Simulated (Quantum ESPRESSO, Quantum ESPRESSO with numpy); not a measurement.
## GaAs: Seebeck coefficient, 300 K against p-type doping, fitted and tested on a withheld row

System: GaAs, 1 Ga and 1 As in the cell, space group F-43m. Cell as run: a = 3.999, b = 3.999, c = 3.999 Å, angles 60.0, 60.0, 60.0°, 2 atoms. From the study “GaAs: band edges, effective masses and transport”.

Method: DFT PBEsol, scalar-relativistic, plane waves, GBRV ultrasoft pseudopotentials (Quantum ESPRESSO 7.5). Settings shared by all rows: cutoff 45 Ry. The valence top is 3-fold degenerate, so holes have several branches whose masses depend on direction. Spin–orbit coupling, left out here, would split a branch off, which lowers the hole density of states and the p-type Seebeck coefficient. Semilocal functionals usually give gaps that are too small, and light masses that are too light along with them. Spin–orbit coupling is left out, which can shift and split bands of the heavier elements.

Mean of the diagonal.

Computed values, one withheld:

| p-type doping (cm⁻³) | Seebeck coefficient, 300 K (μV/K) |
| --- | --- |
| 1.000e17 | 735.9 |
| 1.000e18 | 538.2 |
| 3.000e18 | 444.0 |
| 1.000e19 | 342.2 |
| 3.000e19 | ? |
| 1.000e20 | 158.9 |
| 3.000e20 | 79.5 |
| 1.000e21 | 36.9 |

What Seebeck coefficient, 300 K should the row at p-type doping = 3.000e19 cm⁻³ hold? Fit a suitable law to the other rows.

**Law.** For a non-degenerate semiconductor the Seebeck coefficient moves by (k/e) ln 10 = 198 μV/K for each decade of carriers, a straight line in log10 n. Only rows with |S| over 200 μV/K (a picked bound, near the onset of degeneracy) and past any maximum of |S| are used. In symbols, S = c0 + c1 log10 n, with Seebeck coefficient, 300 K in μV/K.

**Fit.** Least squares on 4 rows: the means are 18.1193 for log10 n and 515.075 for the value; the sums about the means are Sxx = 2.17065 and Sxy = -427.603. So c1 = Sxy/Sxx = -196.993 and c0 = 515.075 − c1 × 18.1193 = 4084.45.

| p-type doping (cm⁻³) | log10 n | computed | fit | computed − fit |
| --- | --- | --- | --- | --- |
| 1.000e17 | 17 | 735.9 | 735.57 | 0.33 |
| 1.000e18 | 18 | 538.2 | 538.58 | -0.38 |
| 3.000e18 | 18.477 | 444.0 | 444.61 | -0.61 |
| 1.000e19 | 19 | 342.2 | 341.58 | 0.62 |

The slope is -197 μV/K a decade, 99 % of the non-degenerate 198.

**Prediction.** At p-type doping = 3.000e19 cm⁻³, log10 n = 19.477, so the law predicts 247.62 μV/K. The computed value is 252.4 μV/K, 4.78 above the prediction (1.9 % of it). The row lies beyond the fitted rows, so this is an extrapolation. The miss is 9.5 times the rms residual of the fit, 0.50.

Wall times in the study that this comes from, which may hold more runs than are used here (Quantum ESPRESSO's pw.x, PBEsol, GaAs, 2 atoms, cutoff 45 Ry), all on 8 MPI ranks of Arm Neoverse V2, shared host:

| run | k-mesh | dense mesh | runs | wall time |
| --- | --- | --- | --- | --- |
| SCF | 6×6×6 | – | 1 | 2.4 s |
| cell relaxation | 10×10×10 | – | 1 | 18 s |
| SCF | 10×10×10 | – | 1 | 5.5 s |
| states at fixed density | 18×18×18 | 18×18×18 | 1 | 11 s |
| bands at fixed density | – | – | 4 | 2.4 to 15 s each |

Each time is that of one step. Some steps read the files of earlier runs, which need not all be listed here.

[Hosts, paths, dates, database ids (printed as entryN), source tags and the programs' standing remarks are cut or masked in the printed files.]
